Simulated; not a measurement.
# 3-layer 2H-WSSe (2H stacking) in a perpendicular field, part 2 of 3

What dipole does a perpendicular field induce in the 3-layer 2H-WSSe (2H stacking), and does the gap follow? A positive field points along +c.

Plane-wave DFT, PBE-D3(BJ), built-in PAW.

So far. Step 2 (Relaxing the slab): The lattice constant a goes from 3.250 to 3.217 Å.

### 3. Single point, field 0

A sawtooth potential applies the field, turning back in the middle of the vacuum. With the dipole correction the typed value is the field outside the slab. The induced dipole is small, so the SCF threshold is tight.

The cell differs from the one that the last finished run ended in (c 64.814 → 33.739 Å).

input.yaml

```yaml
crystal:
  lattice:
    - [3.2169692132, 0.0, 0.0]
    - [-1.6084846066, 2.7859770619, 0.0]
    - [0.0, 0.0, 33.7390342414]
  atoms:
    - { symbol: Se, position: [0.3333333333, 0.6666666667, 0.2667533379] }
    - { symbol: W, position: [0.0, 0.0, 0.3177120013] }
    - { symbol: S, position: [0.3333333333, 0.6666666667, 0.3634189057] }
    - { symbol: Se, position: [0.0, 0.0, 0.4517116706] }
    - { symbol: W, position: [0.3333333333, 0.6666666667, 0.5026166862] }
    - { symbol: S, position: [0.0, 0.0, 0.5483049677] }
    - { symbol: Se, position: [0.3333333333, 0.6666666667, 0.6365578004] }
    - { symbol: W, position: [0.0, 0.0, 0.6874901162] }
    - { symbol: S, position: [0.3333333333, 0.6666666667, 0.7332466621] }
kpoints:
  mp_grid: { grid: [18, 18, 1] }
  band_path:
    path: [[0, 0, 0], [0.5, 0, 0], [0.33333333, 0.33333333, 0], [0, 0, 0]]
    npoints: 16
hamiltonian:
  xc: pbe
  dispersion: d3bj
scf:
  occupations: { method: fermi_dirac, width: 0.02585 }
  convergence: { dr2_threshold: 1.0e-10 }
efield:
  axis: 3
  dipole_correction: true
  ramp_position: 0.97
  ramp_width: 0.06
  amplitude: 0
output:
  dos: { projected: true, e_range: [-6, 5] }
  bader: true
  write_potential: true
  write_density: true
  volumetric_format: npy
  elf: true
```

Run with:

```console
dft run input.yaml --threads 4 --pin off --max-ram 6144MiB --backend cpu --events-out ev --progress --plain --runs-dir out
```

Numbers of over 12 decimals in the logs are rounded to 6 here.

The program printed:

```text
[...]
Crystal: 9 atoms, lattice volume = 302.383 Å³
Basis set: ecut = 420 eV, 5993 PW (Γ)
Bands: 65, of which v1, the nominal top of the filled ones, is band 54 counted from 1 (53 counted from 0)
Symmetry: 6 space group operations
[...]
k-points: 37 of 324 (time reversal used)
[...]
SCF iter   1: F=—  HF=-50277.578654 eV  |F-HF|=—  |Δ(HF+E_count)|=         —  Δρ=4.11e-3  dr2=1.47e-1  ethr=1.77e-3  p=-0.096 e·Å  D=-5.73e-2 V/Å  ΔV_dip=1.93 eV  dr2_dipole=7.22e-3  V_vac-E_F(+/−)=5.43/3.50 eV  ⟨swp⟩=8.1  Hψ=9974  notcnv=0  defer=6
efield: sawtooth ramp at fractional position 0.9700 (set: `efield.ramp_position`, or a place that a band, a saddle search or an elastic batch's reference lends), width 0.0600; the density the first Hamiltonian is built on has a dipole p = -0.096 e·Å; the dipole correction subtracts the counter field D = -5.73e-2 V/Å, which shifts the + side's vacuum level by +1.93 eV against the − side's; the planar-averaged density in the ramp window peaks in size at 3.8e-5 e/Å³
[...]
SCF iter   2: F=—  HF=-50277.577310 eV  |F-HF|=—  |Δ(HF+E_count)|=   1.34e-3  Δρ=2.32e-3  dr2=3.73e-2  ethr=1.36e-4  p=-0.076 e·Å  D=-4.53e-2 V/Å  ΔV_dip=1.53 eV  dr2_dipole=1.25e-2  V_vac-E_F(+/−)=5.35/3.82 eV  ⟨swp⟩=3.4  Hψ=4122  notcnv=0  defer=106
[...]
SCF iter  14: F=-50277.578031 eV  HF=-50277.578031 eV  |F-HF|=4.37e-11  |Δ(HF+E_count)|=  7.28e-12  Δρ=9.44e-8  dr2=7.80e-11  ethr=1.00e-12  p=-0.100 e·Å  D=-6.00e-2 V/Å  ΔV_dip=2.03 eV  dr2_dipole=3.86e-15  V_vac-E_F(+/−)=5.51/3.48 eV  ⟨swp⟩=10.8  Hψ=8305  notcnv=0
SCF 1 converged in 14 iterations: F = -50277.578031 eV  dr2 = 7.80e-11
[...]
NSCF: frozen V_eff on 49 k-points
efield: sawtooth ramp at fractional position 0.9700 (kept from the solve that this one continues, or follows in the run), width 0.0600; the density the first Hamiltonian is built on has a dipole p = -0.100 e·Å; the dipole correction subtracts the counter field D = -6.00e-2 V/Å, which shifts the + side's vacuum level by +2.03 eV against the − side's; the planar-averaged density in the ramp window peaks in size at 1.1e-5 e/Å³
[...]
SCF converged after 14 iterations
Free energy (F): -50277.578031 eV
[...]
Internal energy: -50277.578023 eV  (E = F + TS)
E sigma→0 (E₀):  -50277.578027 eV
Entropy (-TS):   -0.000009 eV (-0.001 meV/atom)
Fermi energy:    5.283570 eV
Dipole field:    D = -0.060049 V/Å  (p = -0.100346 e·Å, saw-weighted, corrected)
Work function:   Φ+ = 5.5098 eV   Φ− = 3.4838 eV
Levels:          The Fermi level and band energies are counted from a zero that moves with the ramp; work functions are not
[...]
--- Band table (eV; the first three rows and the last of 37) ---
  k-point 0: bands = [... 50 lower, 3.8196, 3.9896, 4.5365, 5.1219, 6.6983, 6.6983, 6.9627, 6.9627, ... 7 higher]
  k-point 1: bands = [... 50 lower, 3.7461, 4.0224, 4.5109, 5.0619, 6.6493, 6.7445, 6.7653, 6.9482, ... 7 higher]
  k-point 2: bands = [... 50 lower, 3.5960, 3.9316, 4.4016, 4.8903, 6.3325, 6.6000, 6.6762, 7.0896, ... 7 higher]
  k-point 36: bands = [... 50 lower, 2.6582, 3.7268, 4.3492, 5.0156, 5.5693, 6.2026, 6.6211, 6.8606, ... 7 higher]
--- Bader charges: 9 sites ---
  site symbol  charge [e]  shift [e]
     0     Se     -0.5289     0.0012
     1      W      1.2250     0.0037
     2      S     -0.7068     0.0024
     3     Se     -0.5157     0.0012
     4      W      1.2218     0.0037
     5      S     -0.7057     0.0024
     6     Se     -0.5170     0.0012
     7      W      1.2251     0.0037
     8      S     -0.6978     0.0024
  estimated error of the sums over rays = 8.0e-4 e
```

The job ended after 48 s (4 threads of Intel Xeon Platinum 8488C (Sapphire Rapids), shared host; peak memory 1.3 GiB; 3.1 min of CPU time).

The column dr2 measures how far the density is from self-consistency, as an energy; F and HF (Harris–Foulkes) agree once it is small.

This step gave:

| Property | Result |
| --- | --- |
| dipole along the normal | -0.1003 e·Å |
| gap along the path | 0.3639 eV |
| smallest direct gap along the path | 0.5537 eV |
| step between the vacuum levels | 2.026 eV |
| ionisation energy, upper face | 5.671 eV |
| electron affinity, upper face | 5.308 eV |
| ionisation energy, lower face | 3.646 eV |
| gap, the smaller of path and mesh | 0.3639 eV |

Running mean over a fixed 2.7 Å (it still follows the layers) of the planar mean; the ramp of the sawtooth is left out. Table of electron's electrostatic potential energy less the Fermi level by z:

z (Å), electron's electrostatic potential energy less the Fermi level (eV) and a bar from the least value:
```
        4        3.5 ###########################
        5        3.5 ###########################
        6        3.4 ##########################
        7        2.5 #########################
        8       -1.1 ###################
        9       -5.6 ###########
       10      -11.1 #
       11      -12.0 
       12       -8.7 ######
       13       -2.7 ################
       14       -1.1 ###################
       15       -3.7 ##############
       16       -9.8 ####
       17      -11.2 #
       18       -9.8 ####
       19       -2.9 ################
       20       -0.6 ####################
       21       -2.1 #################
       22       -8.0 #######
       23      -10.3 ###
       24      -10.3 ###
       25       -3.4 ###############
       26        1.7 #######################
       27        5.2 #############################
       28        5.5 ##############################
       29        5.5 ##############################
       30        5.5 ##############################
```

The density of states has structure finer than the step of the table below, so its rows give means over 0.25 eV, whole bins alone (the curve runs from -6 to 2.19 eV). Peaks (eV: height): -5.390: 11.5, -4.480: 13.0, -2.770: 14.0, -2.360: 11.7, -2.250: 13.3, 1.990: 11.1, 2.050: 11.6.

Table of density of states by energy, zero at the Fermi level of the run, which the smearing sets inside the gap; means over each step:

```tsv
energy (eV)	density of states (states/eV a cell)
-5.75	7.69
-5.50	6.55
-5.25	5.54
-5.00	6.25
-4.75	6.54
-4.50	8.02
-4.25	7.39
-4.00	5.35
-3.75	7.62
-3.50	9.15
-3.25	6.64
-3.00	7.49
-2.75	7.17
-2.50	6.74
-2.25	9.10
-2.00	6.17
-1.75	5.94
-1.50	4.79
-1.25	3.06
-1.00	3.83
-0.75	2.50
-0.50	1.22
-0.25	0.452
0.00	0
0.25	1.05
0.50	2.78
0.75	2.23
1.00	5.73
1.25	6.29
1.50	6.84
1.75	8.87
2.00	9.05
```

Projected DOS per atom over height of the atomic layer and energy from the Fermi level. Layers: Se W S Se W S Se W S from below.

Ten even steps from '0' (0.00 states/eV) to '9' (2.70 states/eV), each cell a mean:
```
141292140
171281130
292140000
261010000
250000000
000000000
000000000
000000031
000010162
000141111
020152432
151221423
131432423
321423133
432323122
524233344
122132111
222233233
233222333
223233111
112223222
333112332
```
Columns: height of the atomic layer (Å) from 9 to 24.7 (not evenly spaced); rows upwards: energy from the Fermi level (eV) from -5.96 to 2.14.

The electronic bands at the labelled points (eV, zero at the Fermi level of the run, which the smearing sets inside the gap):

```tsv
point	band 51	band 52	band 53	band 54	band 55	band 56	band 57	band 58
Γ	-1.46	-1.29	-0.75	-0.16	1.41	1.41	1.68	1.68
halfway	-2.00	-1.80	-1.69	-1.10	0.49	0.99	1.18	1.62
M	-1.88	-1.87	-1.21	-1.19	1.21	1.47	1.85	2.13
halfway	-2.45	-1.92	-1.29	-0.62	0.89	1.51	1.78	1.92
K	-2.63	-1.56	-0.93	-0.27	0.29	0.92	1.34	1.58
halfway	-2.26	-1.69	-1.63	-0.97	0.20	0.86	1.08	1.42
Γ	-1.46	-1.29	-0.75	-0.16	1.41	1.41	1.68	1.68
```

ELF in the ca plane at fractional y = 0.667, with atoms of Se and S and W within 0.2 Å of it. It is the smooth field of the valence electrons, not physical close to the nuclei.

Ten even steps from '0' (0.00) to '9' (0.91), each cell a mean:
```
00000000000012334312321332100367777533357887
00000000000001233212321222100378777533357888
00000000001356777632224677630146776323236776
00000000024789877763237888982013443356633442
00000000136899734763247525995000122563662210
00000000136899723663247415995000122562563210
00000000025799877763247878983012343367643432
00000000001467777642225788740146665323335665
```
Columns run along c (16.0 Å, from fractional 0.10 to 0.58 of the cell), rows up along a (3.2 Å). Atoms in or near the plane, at fractional coordinates: Se at (0.27, 0.33), S at (0.36, 0.33), W at (0.50, 0.33).

Electrostatic potential energy in the ca plane at fractional y = 0.667, with atoms of Se and S and W within 0.2 Å of it. With pseudopotentials it is smooth inside the atoms' cores, unlike the true potential.

Ten even steps from '0' (-39 eV) to '9' (10 eV), each cell a mean:
```
99999999999999999876567899999997668888888778
99999999999999999875567899999997668888888778
99999999999999877887678878999998888876678889
99999999999997555688887423699999988520147899
99999999999985676478885121389999997200016899
99999999999985676478985121389999997200016899
99999999999996555578887322689999988510037899
99999999999998766787778777899998888765578889
```
Columns run along c (16.0 Å, from fractional 0.10 to 0.58 of the cell; values clipped at the 3rd and 97th percentile), rows up along a (3.2 Å). Atoms in or near the plane, at fractional coordinates: Se at (0.27, 0.33), S at (0.36, 0.33), W at (0.50, 0.33).

Valence density in the ca plane at fractional y = 0.667, with atoms of Se and S and W within 0.2 Å of it. It is the smooth field of the valence electrons, not physical close to the nuclei.

Ten steps, logarithmic in the rise over the least value, from '0' (0 e/Å³) to '9' (26 e/Å³), each cell a mean:
```
00000000000000011112321111000011222111112221
00000000000000011112321110000011222111112221
00000000000001122212222221100001122122222211
00000000000012454321112333210000111345532110
00000000000013798421113323320000012466652100
00000000000013798421113323320000012466652100
00000000000012465321112333210000111355532110
00000000000001222212222222100001122223222211
```
Columns run along c (16.0 Å, from fractional 0.10 to 0.58 of the cell), rows up along a (3.2 Å). Atoms in or near the plane, at fractional coordinates: Se at (0.27, 0.33), S at (0.36, 0.33), W at (0.50, 0.33).

The gap is 0.36 eV, with the valence edge 5.67 eV and the conduction edge 5.31 eV under the upper vacuum level. Spin-orbit coupling, left out in this run, matters for the bands of elements this heavy.

### 4. Atoms held, field 0.1 V/Å

Edit input.yaml of step 3 so:

```diff
@@ -31,6 +31,4 @@
   ramp_width: 0.06
-  amplitude: 0
+  amplitude: 0.1
 output:
-  dos: { projected: true, e_range: [-6, 5] }
-  bader: true
   write_potential: true
@@ -38,2 +36 @@
   volumetric_format: npy
-  elf: true
```

The program printed:

```text
[...]
Crystal: 9 atoms, lattice volume = 302.383 Å³
Basis set: ecut = 420 eV, 5993 PW (Γ)
Bands: 65, of which v1, the nominal top of the filled ones, is band 54 counted from 1 (53 counted from 0)
Symmetry: 6 space group operations
[...]
k-points: 37 of 324 (time reversal used)
[...]
k-point 0: bands = [... 50 lower, 3.8943, 3.9535, 4.5544, 5.1821, 6.6185, 6.6185, 6.8749, 6.8749, ... 7 higher]
  k-point 1: bands = [... 50 lower, 3.8206, 4.0089, 4.5331, 5.1249, 6.5679, 6.6657, 6.6762, 6.8595, ... 7 higher]
  k-point 2: bands = [... 50 lower, 3.6396, 3.9196, 4.4270, 4.9616, 6.2402, 6.5233, 6.5946, 7.0113, ... 7 higher]
  k-point 36: bands = [... 50 lower, 2.7338, 3.6430, 4.3437, 5.0893, 5.4857, 6.1982, 6.5516, 6.9360, ... 7 higher]
[key lines of the parts left out:]
SCF converged after 20 iterations
Free energy (F): -50277.572015 eV
Fermi energy:    5.274284 eV
Dipole field:    D = -0.011846 V/Å  (p = -0.019796 e·Å, saw-weighted, corrected)
```

Run time: 34 s. Hardware: 4 threads; peak memory 1.2 GiB; 2.2 min of CPU time.

The dipole is -0.0198 e·Å, 0.0805 e·Å from its value without field, and the gap 0.224 eV.

### 5. Single point, field -0.1 V/Å

Edit input.yaml of step 4 so:

```diff
@@ -31,3 +31,3 @@
   ramp_width: 0.06
-  amplitude: 0.1
+  amplitude: -0.1
 output:
```

The program printed:

```text
[...]
Crystal: 9 atoms, lattice volume = 302.383 Å³
Basis set: ecut = 420 eV, 5993 PW (Γ)
Bands: 65, of which v1, the nominal top of the filled ones, is band 54 counted from 1 (53 counted from 0)
Symmetry: 6 space group operations
[...]
k-points: 37 of 324 (time reversal used)
[...]
k-point 0: bands = [... 50 lower, 3.7401, 4.0243, 4.5193, 5.0621, 6.7817, 6.7817, 7.0544, 7.0544, ... 7 higher]
  k-point 1: bands = [... 50 lower, 3.6739, 4.0464, 4.4891, 4.9991, 6.7339, 6.8268, 6.8583, 7.0408, ... 7 higher]
  k-point 2: bands = [... 50 lower, 3.5616, 3.9576, 4.3755, 4.8176, 6.4279, 6.6796, 6.7610, 7.0999, ... 7 higher]
  k-point 36: bands = [... 50 lower, 2.5784, 3.8142, 4.3540, 4.9372, 5.6567, 6.2061, 6.6902, 6.7802, ... 7 higher]
[key lines of the parts left out:]
SCF converged after 21 iterations
Free energy (F): -50277.592071 eV
Fermi energy:    5.293420 eV
Dipole field:    D = -0.107973 V/Å  (p = -0.180431 e·Å, saw-weighted, corrected)
```

It took 34 s on 4 threads; peak memory 1.2 GiB.

The dipole is -0.180 e·Å, -0.0801 e·Å from its value without field, and the gap 0.505 eV.

### 6. Atoms held, field 0.5 V/Å

Edit input.yaml of step 5 so:

```diff
@@ -31,3 +31,3 @@
   ramp_width: 0.06
-  amplitude: -0.1
+  amplitude: 0.5
 output:
```

The program printed:

```text
[...]
Crystal: 9 atoms, lattice volume = 302.383 Å³
Basis set: ecut = 420 eV, 5993 PW (Γ)
Bands: 65, of which v1, the nominal top of the filled ones, is band 54 counted from 1 (53 counted from 0)
Symmetry: 6 space group operations
[...]
k-points: 37 of 324 (time reversal used)
[...]
k-point 0: bands = [... 50 lower, 3.9795, 3.9795, 4.5706, 5.2631, 6.4943, 6.4943, 6.6494, 6.7304, ... 7 higher]
  k-point 1: bands = [... 50 lower, 3.9053, 4.0080, 4.5554, 5.2099, 6.4291, 6.5020, 6.5434, 6.7132, ... 7 higher]
  k-point 2: bands = [... 50 lower, 3.7226, 3.9128, 4.4512, 5.0585, 6.0624, 6.4026, 6.4642, 6.8746, ... 7 higher]
  k-point 36: bands = [... 50 lower, 2.8360, 3.5105, 4.3133, 5.1751, 5.3564, 6.1688, 6.4263, 7.0208, ... 7 higher]
[key lines of the parts left out:]
SCF converged after 28 iterations
Free energy (F): -50277.632182 eV
Fermi energy:    5.237829 eV
Dipole field:    D = 0.194581 V/Å  (p = 0.325158 e·Å, saw-weighted, corrected)
```

Wall time 39 s (4 threads); peak memory 1.2 GiB; 2.5 min of CPU time.

The dipole is 0.325 e·Å, 0.426 e·Å from its value without field.

(Continued in part 3 of 3.)

[Logs are printed without paths, hosts, clocks, repeated set-up lines and the standing remarks that a program may print on its own settings, such as how far it seeks lower states.]

[Hosts, paths, dates, database ids (printed as entryN), source tags and the programs' standing remarks are cut or masked in the printed files.]

[Maps of the electrostatic potential energy from the program leave out the sawtooth potential of an applied field or a dipole correction, so their vacuum need not be flat; planar profiles and work functions include it.]

[The density of states shown here was stored with 400 of the rows of the run's finer table, so its peaks can read low, often by over a quarter, or be missed, and its means over a window can be off by a tenth or more.]
